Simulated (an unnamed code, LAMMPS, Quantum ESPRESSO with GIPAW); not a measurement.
# Si5Ba5O15: from melt to NMR spectrum, part 3 of 3

LAMMPS, the unnamed code and Quantum ESPRESSO with GIPAW; PBE.

So far. Step 3 (Field gradients): Valence density in the bc plane at fractional x = 0.014, with atoms of Si and Ba and O within 0.2 Å of it. It is the smooth field of the valence electrons, not physical close to the nuclei.

**5. Magnetic response**

Level of this step: DFT, PBE, plane-wave PAW (pslibrary 1.0.0 recipes), scalar-relativistic, GIPAW shieldings (Quantum ESPRESSO with GIPAW).

A weak, long-wave magnetic field induces currents, and the field that they make at each nucleus is its shielding.

nmr.in reads:

```
&inputgipaw
  job = 'nmr'
  prefix = 'x'
  tmp_dir = './tmp/'
  restart_mode = 'from_scratch'
  verbosity = 'low'
  q_gipaw = 0.01
  spline_ps = .true.
  conv_threshold = 1.0d-12
  use_nmr_macroscopic_shape = .false.
  pawproj(1) = .true.
  pawproj(2) = .true.
  pawproj(3) = .true.
/
```

Command:

```bash
$ mpirun -np 4 gipaw.x -in nmr.in > nmr.out
```

What it wrote:

```text
[banner, memory and clock lines left out]
[a note of our patched build left out]

     Parallelizing q-star over 1 images

     IMPORTANT: XC functional enforced from input :
     Exchange-correlation= PBE
                           (   1   4   3   4   0   0   0)
     Any further DFT definition will be discarded
     Please, verify this is what you really want

     In Ba.pbe-spn-kjpaw_psl.1.0.0-gipaw.UPF the largest augmentation function (projectors 4 and 5, L = 2) is 15.9 times
     as large as its charge; the limit is 4.5
     Functions over the limit replaced by smooth ones with the moment of the charge, as in the saved run: 4

     Check: negative core charge=   -0.000003
[...]
projs nearly linearly dependent: l=0  n1,n2= 1, 2  s=  0.99046270
[...]
alpha_pv=     50.7947 eV

     spline_ps is .false., expect some extrapolation errors

     q-space interpolation up to    60.00 Rydberg

     GIPAW job: nmr
     NMR macroscopic correction: no
[...]
Computing the magnetic susceptibility     isolve=0    ethr=  0.1000E-11
     Starting from scratch
     k-point #    1 of     4      pool #  1
[...]
End of magnetic susceptibility calculation

     f-sum rule (1st term):
          -167.2089         -0.0054          0.0050
            -0.0053       -167.2379         -0.0043
             0.0049         -0.0039       -167.2140

     f-sum rule (2nd term):
            -1.0624          0.0038         -0.0053
             0.0037         -1.0470         -0.0000
            -0.0053          0.0004         -1.0494

     f-sum rule (should be  -168.3146):
          -168.2712         -0.0016         -0.0003
            -0.0016       -168.2848         -0.0044
            -0.0005         -0.0034       -168.2634

[... susceptibilities left out ...]
     Contributions to the NMR chemical shifts: -------------------------------

     Macroscopic shape contribution in ppm:                    0.00
             0.0000          0.0000          0.0000
             0.0000          0.0000          0.0000
             0.0000          0.0000          0.0000

     Core contribution in ppm:

     Atom  1  Si  pos: (  0.464663  0.063535  0.254364)  core sigma:         837.79
     Atom  2  Si  pos: ( -0.004084  0.595542  0.500442)  core sigma:         837.79
     Atom  3  Si  pos: (  0.647444  0.787171  0.020107)  core sigma:         837.79
     Atom  4  Si  pos: (  0.553204  0.346285  0.957116)  core sigma:         837.79
     Atom  5  Si  pos: (  0.921809  0.290927  0.764549)  core sigma:         837.79
     Atom  6  Ba  pos: (  0.249895  0.018048  0.767448)  core sigma:        6129.78
     Atom  7  Ba  pos: (  0.718752  0.884709  0.567544)  core sigma:        6129.78
     Atom  8  Ba  pos: (  0.468070  0.448731  0.518328)  core sigma:        6129.78
     Atom  9  Ba  pos: (  0.155615  0.648468  0.057009)  core sigma:        6129.78
     Atom 10  Ba  pos: (  0.984266  0.124148  0.262355)  core sigma:        6129.78
     Atom 11  O   pos: (  0.057730  0.802463  0.520756)  core sigma:         271.07
     Atom 12  O   pos: (  0.450358  0.111608  0.464192)  core sigma:         271.07
     Atom 13  O   pos: (  0.128233  0.485012  0.366418)  core sigma:         271.07
     Atom 14  O   pos: (  0.370836  0.351587  0.848416)  core sigma:         271.07
     Atom 15  O   pos: (  0.258346  1.020377  0.111485)  core sigma:         271.07
[...]
Atom 25  O   pos: (  0.703791  0.312195  0.800027)  core sigma:         271.07

     Bare contribution in ppm:

     Atom  1  Si  pos: (  0.464663  0.063535  0.254364)  bare sigma:         -28.08
[...]
Atom  2  Si  pos: ( -0.004084  0.595542  0.500442)  bare sigma:         -28.83
[...]
Atom  3  Si  pos: (  0.647444  0.787171  0.020107)  bare sigma:         -28.24
[...]
Atom  4  Si  pos: (  0.553204  0.346285  0.957116)  bare sigma:         -28.07
[...]
Atom  1  Si  pos: (  0.464663  0.063535  0.254364)  Total sigma:         407.09
[...]
Si      1    anisotropy:     89.21    eta:    0.7162
[...]
Atom  2  Si  pos: ( -0.004084  0.595542  0.500442)  Total sigma:         399.16
[...]
Si      2    anisotropy:    -68.96    eta:    0.1977
[...]
Atom  3  Si  pos: (  0.647444  0.787171  0.020107)  Total sigma:         402.47
[...]
Si      3    anisotropy:     97.35    eta:    0.3645
[...]
Atom  4  Si  pos: (  0.553204  0.346285  0.957116)  Total sigma:         414.45
[...]
Si      4    anisotropy:     65.87    eta:    0.3863
[...]
Atom  5  Si  pos: (  0.921809  0.290927  0.764549)  Total sigma:         409.90
[...]
Si      5    anisotropy:    -55.04    eta:    0.8360
[...]
Atom  6  Ba  pos: (  0.249895  0.018048  0.767448)  Total sigma:        5019.12
[...]
Ba      6    anisotropy:   -254.41    eta:    0.8328
[...]
Atom  7  Ba  pos: (  0.718752  0.884709  0.567544)  Total sigma:        4844.12
[...]
Ba      7    anisotropy:    453.83    eta:    0.5919
[...]
Atom  8  Ba  pos: (  0.468070  0.448731  0.518328)  Total sigma:        5090.62
[...]
Ba      8    anisotropy:    387.88    eta:    0.3072
[...]
Atom  9  Ba  pos: (  0.155615  0.648468  0.057009)  Total sigma:        5136.26
[...]
Ba      9    anisotropy:    226.03    eta:    0.4129
[...]
Atom 10  Ba  pos: (  0.984266  0.124148  0.262355)  Total sigma:        5111.59
[...]
Ba     10    anisotropy:    356.54    eta:    0.1419
[...]
Atom 11  O   pos: (  0.057730  0.802463  0.520756)  Total sigma:          61.67
[...]
O      11    anisotropy:     97.01    eta:    0.9572
[...]
Atom 12  O   pos: (  0.450358  0.111608  0.464192)  Total sigma:          70.40
[...]
O      12    anisotropy:     82.99    eta:    0.3786
[...]
Atom 13  O   pos: (  0.128233  0.485012  0.366418)  Total sigma:          40.86
[...]
O      13    anisotropy:    -66.32    eta:    0.6955
[...]
Atom 14  O   pos: (  0.370836  0.351587  0.848416)  Total sigma:          65.72
[...]
O      14    anisotropy:    -73.48    eta:    0.3101
[...]
Atom 15  O   pos: (  0.258346  1.020377  0.111485)  Total sigma:          72.02
[...]
O      15    anisotropy:    -34.34    eta:    0.8336
[...]
Atom 16  O   pos: (  0.508601  0.781079  0.817606)  Total sigma:          63.18
[...]
O      16    anisotropy:     91.37    eta:    0.9432
[...]
Atom 17  O   pos: (  0.592009  0.913991  0.198076)  Total sigma:         156.87
[...]
O      17    anisotropy:     32.41    eta:    0.0102
[...]
Atom 18  O   pos: (  0.020504  0.313781 -0.007667)  Total sigma:          57.66
[...]
O      18    anisotropy:    122.64    eta:    0.0602
[...]
Atom 19  O   pos: (  0.950130  0.140755  0.613959)  Total sigma:          38.80
[...]
O      19    anisotropy:   -111.45    eta:    0.0525
[...]
Atom 20  O   pos: (  0.014701  0.503368  0.706049)  Total sigma:         143.23
[...]
O      20    anisotropy:     30.13    eta:    0.2878
[...]
Atom 21  O   pos: (  0.855246  0.825260 -0.014707)  Total sigma:         116.29
[...]
O      21    anisotropy:     79.98    eta:    0.5766
[...]
Atom 22  O   pos: (  0.565083  0.238010  0.150285)  Total sigma:         178.02
[...]
O      22    anisotropy:     62.30    eta:    0.0949
[...]
Atom 23  O   pos: (  0.783276  0.562080  0.451751)  Total sigma:          29.64
[...]
O      23    anisotropy:    -68.48    eta:    0.2515
[...]
Atom 24  O   pos: (  0.598168  0.581851  0.095116)  Total sigma:         173.25
[...]
O      24    anisotropy:     55.20    eta:    0.3679
[...]
Atom 25  O   pos: (  0.703791  0.312195  0.800027)  Total sigma:         167.01
[...]
O      25    anisotropy:     76.24    eta:    0.2701
[...]
```

This build of gipaw.x prints that it isn't audited and that its numbers are no references by themselves.

The f-sum rule, a check on cutoff and mesh, is missed by at most 0.051 electrons on its diagonal, or 0.002 an atom.

**6. Sites, surroundings and shifts**

To read the numbers as a spectroscopist would, each atom is sorted by its first and second neighbours.

Shifts follow from reference lines fitted to measured solids with this functional and these files. 29Si: δ = (307.6 − σ) / 1.246, zero at TMS, fitted to 11 measured sites in Al2Si2O5(OH)4, Al2SiO5, BaSiO3, Li2Si2O5, LiAlSi2O6, Mg3Si4O10(OH)2, Na2Si2O5, SiO2 and SrLi2SiO4 and others, with a scatter of 1.4 ppm (standard error over the points kept). Those crystals were relaxed in atoms and cell by the unnamed code on the PAW set used for this model (soft_1). The σ that goes into the line is σ_iso plus the shape term of a spherical sample, 8.7 ppm here. The silicon line rests on four-coordinate oxides alone.

The shieldings hold no macroscopic shape term. Neighbours count within bond cut-offs, each next neighbour once, also across a shared edge; Qn counts bridges to any network cation, and angles are those at anions between two network cations; modifiers count anions within a fixed reach (Li 2.6, Na and Ca 3.0, Sr 3.2, Ba 3.4, K 3.45 Å to O), and bonds to H stay out of an anion's mean; (×n) marks like atoms. Qn is a tetrahedron with n bridging anions; a number in brackets is a coordination number. C_Q is for 17O and 137Ba.

```
atom       surroundings    further  mean bond (Å)  bridge angle (°)  σ_iso (ppm)  span (ppm)  δ_iso (ppm)  C_Q (MHz)   η_Q
 Si1                 Q2  next 2 Si          1.656               138        407.1       110.5        -86.8          -     -
 Si2                 Q1  next 1 Si          1.655               126        399.2        73.5        -80.4          -     -
 Si3                 Q2  next 2 Si          1.660               130        402.5       109.2        -83.1          -     -
 Si4                 Q3  next 3 Si          1.646               141        414.4        74.4        -92.7          -     -
 Si5                 Q2  next 2 Si          1.638               134        409.9        70.4        -89.1          -     -
 Ba6              Ba[7]          -          2.794                 -         5019         325            -      -77.1  0.68
 Ba7              Ba[7]          -          2.807                 -         4844         543            -       57.3  0.51
 Ba8              Ba[7]          -          2.898                 -         5091         428            -      -74.0  0.49
 Ba9              Ba[7]          -          2.863                 -         5136         257            -       44.6  0.78
Ba10              Ba[7]          -          2.893                 -         5112         373            -      -93.0  0.42
 O11  non-bridging Si-O  near 2 Ba          1.635                 -         61.7       128.0            -      -2.33  0.24
 O12  non-bridging Si-O  near 3 Ba          1.626                 -         70.4        93.5            -      -2.99  0.22
 O13  non-bridging Si-O  near 3 Ba          1.646                 -         40.9        81.7            -      -3.01  0.16
 O14  non-bridging Si-O  near 3 Ba          1.601                 -         65.7        81.1            -      -2.69  0.37
 O15  non-bridging Si-O  near 3 Ba          1.613                 -         72.0        43.9            -      -3.21  0.12
 O16  non-bridging Si-O  near 3 Ba          1.638                 -         63.2       120.1            -      -3.15  0.23
 O17   bridging Si-O-Si  near 2 Ba          1.687               128        156.9        32.5            -      -4.41  0.57
 O18  non-bridging Si-O  near 3 Ba          1.604                 -         57.7       125.1            -      -2.40  0.73
 O19  non-bridging Si-O  near 3 Ba          1.617                 -         38.8       113.4            -      -2.59  0.27
 O20   bridging Si-O-Si  near 1 Ba          1.682               126        143.2        33.0            -      -4.63  0.67
 O21  non-bridging Si-O  near 3 Ba          1.614                 -        116.3        95.4            -      -2.96  0.35
 O22   bridging Si-O-Si  near 2 Ba          1.689               149        178.0        64.3            -      -5.94  0.06
 O23  non-bridging Si-O  near 2 Ba          1.633                 -         29.6        74.2            -      -2.91  0.37
 O24   bridging Si-O-Si  near 1 Ba          1.670               132        173.3        62.0            -      -5.33  0.44
 O25   bridging Si-O-Si  near 1 Ba          1.667               143        167.0        83.1            -      -5.31  0.10
```

Gathered by surroundings (P_Q = |C_Q| (1 + η²/3)^½):

```
nucleus       surroundings  atoms  scale  mean (ppm)     range (ppm)  mean P_Q (MHz)
   29Si                 Q1      1  δ_iso       -80.4               -               -
   29Si                 Q2      3  δ_iso       -86.3  -89.1 to -83.1               -
   29Si                 Q3      1  δ_iso       -92.7               -               -
    17O  non-bridging Si-O     10  σ_iso        61.6   29.6 to 116.3            2.87
    17O   bridging Si-O-Si      5  σ_iso       163.7  143.2 to 178.0            5.27
  137Ba              Ba[7]      5  σ_iso        5040    4844 to 5136           72.81
```

Simulated spectrum: 29Si MAS at 20 kHz, 9.4 T (79.6 MHz), lines broadened by 4 ppm; rigid lattice, with dipolar and J couplings left out.

δ (ppm), intensity and a bar:
```
    -64.0       0.00 
    -65.3       0.00 
    -66.5       0.01 
    -67.8       0.01 
    -69.1       0.01 
    -70.4       0.01 
    -71.7       0.01 
    -73.0       0.02 #
    -74.3       0.03 #
    -75.6       0.05 #
    -76.9       0.11 ###
    -78.2       0.29 #########
    -79.5       0.60 ##################
    -80.8       0.84 #########################
    -82.1       0.90 ###########################
    -83.4       0.84 #########################
    -84.7       0.74 ######################
    -86.0       0.83 #########################
    -87.3       0.98 #############################
    -87.9       1.00 ##############################
    -88.6       0.98 #############################
    -89.9       0.83 #########################
    -91.2       0.71 #####################
    -92.5       0.70 #####################
    -93.8       0.53 ################
    -95.1       0.26 ########
    -96.4       0.10 ###
    -97.7       0.04 #
    -98.9       0.03 #
   -100.2       0.02 
   -101.5       0.01 
   -102.8       0.01 
   -104.1       0.01 
   -105.4       0.01 
   -106.7       0.01 
   -108.0       0.00 
   -109.2       0.00
```

Well-separated maxima, weaker and overlapping ones left out (ppm: height): -82.1: 0.90, -87.9: 1.00.

**7. What came out**

- non-bridging anions per network cation: 2.00
- 29Si in Q1: 1 atom, mean δ_iso -80.4 ppm
- 29Si in Q2: 3 atoms, mean δ_iso -86.3 ppm
- 29Si in Q3: 1 atom, mean δ_iso -92.7 ppm
- 17O, non-bridging Si-O: 10 atoms, mean σ_iso 61.6 ppm, mean P_Q 2.87 MHz
- 17O, bridging Si-O-Si: 5 atoms, mean σ_iso 163.7 ppm, mean P_Q 5.27 MHz
- 137Ba, Ba with 7 neighbours: 5 atoms, mean σ_iso 5040 ppm, mean P_Q 72.81 MHz

What this shows: The 25 atoms fall into 6 classes of surroundings; 29Si covers δ_iso -92.7 to -80.4 ppm over Q1, Q2 and Q3. The mean 29Si shift falls with the number of bridging anions, by 6 ppm per bridge from Q1 to Q3, the order on which Qn assignments rest, though with so few atoms angles weigh in as well. Non-bridging oxygens have smaller couplings than bridging ones (mean P_Q 2.9 against 5.3 MHz), as their bonds to the modifiers are more ionic. The cell shrank by 0.8 % in volume. A cell this small, quenched at 100 K/ps, samples local units but gives no reliable shares of them. Strain and the lack of motion tend to raise the couplings of tetrahedral and modifier sites above measured ones. In tests on four oxide crystals this set-up gave field gradients 4 to 9 % above those of a second PAW code at oxygen, and 6 % below at Al in corundum. Spin-orbit coupling is missing, which matters for the heavy atoms and their light neighbours. Semilocal functionals place the empty d states of Ba too low, which deshields neighbouring O and F too much. The k mesh (2×2×2, shifted) is coarse and was not converged for this cell.

[Banner, clock, file and message-heading lines were taken out of the pw.x and gipaw.x logs.]

[Logs are printed without paths, hosts, clocks, repeated set-up lines and the standing remarks that a program may print on its own settings, such as how far it seeks lower states.]

[Hosts, paths, dates, database ids (printed as entryN), source tags and the programs' standing remarks are cut or masked in the printed files.]

[Where a shifted k mesh is named, it is that of the shielding runs; field gradients and relaxations by the unnamed code can have run on the unshifted mesh.]

[This study's Quantum ESPRESSO runs used a patched development version (8.0dev).]
